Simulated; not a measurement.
**ScSn2Pt2, from a guessed structure to a relaxed one**

The structure is tetragonal, space group I4/mmm (No. 139). The conventional cell has a = 4.482 Å, b = 4.482 Å, c = 10.720 Å, α = 90.00°, β = 90.00°, γ = 90.00°. Pt has 4 Sn at 2.61 Å and 4 Pt at 3.17 Å and 4 Sc at 3.49 Å nearest. Sn has 4 Pt at 2.61 Å and 1 Sn at 2.69 Å and 4 Sc at 3.44 Å nearest. Nearest to Sc lie 8 Sn at 3.44 Å and 8 Pt at 3.49 Å. Farther neighbours are not listed.

```xyz
5
Lattice="-2.2408 2.2408 5.3601 2.2408 -2.2408 5.3601 2.2408 2.2408 -5.3601" Properties=species:S:1:pos:R:3 pbc="T T T"
Pt    2.2408    0.0000    2.6800
Pt    0.0000    2.2408    2.6800
Sn    0.0000    0.0000    6.7066
Sn    0.0000    0.0000    4.0135
Sc    0.0000    0.0000    0.0000
```

| Item | Value |
| --- | --- |
| method | DFT, r2SCAN, plane-wave PAW, files of the set soft_1, scalar-relativistic, no spin, cell and ions relaxed at zero pressure; PAW set soft_1 (and 1 further level or step) |
| program | unnamed code |
| settings of one run | cutoff 500 eV, 9×9×9 k-mesh, Fermi-Dirac occupations, smearing width 0.05 eV, PAW set soft 1 |
| cost | 2 runs, 46 s in all on 4 threads of Intel Xeon Platinum 8559C (Emerald Rapids), shared host (the runs of this entry) |
| notes | Bands cross the Fermi level, so it is a metal or semimetal at this level. The electron count is odd, which forces that without spin polarisation or a larger cell. Spin-orbit coupling is left out, which can matter for elements this heavy. The runs have no spin, and magnetism wasn’t tested. |
| space group, relaxed | I4/mmm |
| conventional cell | a = 4.482, b = 4.482, c = 10.720 Å; α = 90.0°, β = 90.0°, γ = 90.0° |
| volume per atom | 21.53 Å³ (guess 19.50) |

ScSn2Pt2 relaxes to I4/mmm with a = 4.482, b = 4.482 and c = 10.720 Å. The guessed volume was 9 % too small.

## ScSn2Pt2, from a guessed structure to a relaxed one

It takes space group I4/mmm (No. 139, tetragonal). The conventional cell has a = 4.484 Å, b = 4.484 Å, c = 10.712 Å, α = 90.00°, β = 90.00°, γ = 90.00°. Pt has 4 Sn at 2.61 Å and 4 Pt at 3.17 Å and 4 Sc at 3.49 Å nearest. Sn has 4 Pt at 2.61 Å and 1 Sn at 2.69 Å and 4 Sc at 3.44 Å nearest. Sc has 8 Sn at 3.44 Å and 8 Pt at 3.49 Å nearest. Farther neighbours are not listed.

- method: DFT, r2SCAN, plane-wave PAW, files of the set soft_1, scalar-relativistic, no spin, cell and ions relaxed at zero pressure; PAW set soft_1 (and 1 further level or step)
- program: unnamed code
- settings of one run: cutoff 500 eV, 9×9×9 k-mesh, Fermi-Dirac occupations, smearing width 0.05 eV, PAW set soft 1
- cost: 2 runs, 55 s in all on 4 threads of Intel Xeon Platinum 8559C (Emerald Rapids), shared host (the runs of this entry)
- notes: Bands cross the Fermi level, so it is a metal or semimetal at this level. The electron count is odd, which forces that without spin polarisation or a larger cell. Spin-orbit coupling is left out, which can matter for elements this heavy. The runs have no spin, and magnetism wasn’t tested.
- space group, relaxed: I4/mmm
- conventional cell: a = 4.484, b = 4.484, c = 10.712 Å; α = 90.0°, β = 90.0°, γ = 90.0°
- volume per atom: 21.53 Å³ (guess 18.09)

ScSn2Pt2 relaxes to I4/mmm with a = 4.484, b = 4.484 and c = 10.712 Å. The guessed volume was 16 % too small.

[Logs are printed without paths, hosts, clocks, repeated set-up lines and the standing remarks that a program may print on its own settings, such as how far it seeks lower states.]

[Hosts, paths, dates, database ids (printed as entryN), source tags and the programs' standing remarks are cut or masked in the printed files.]
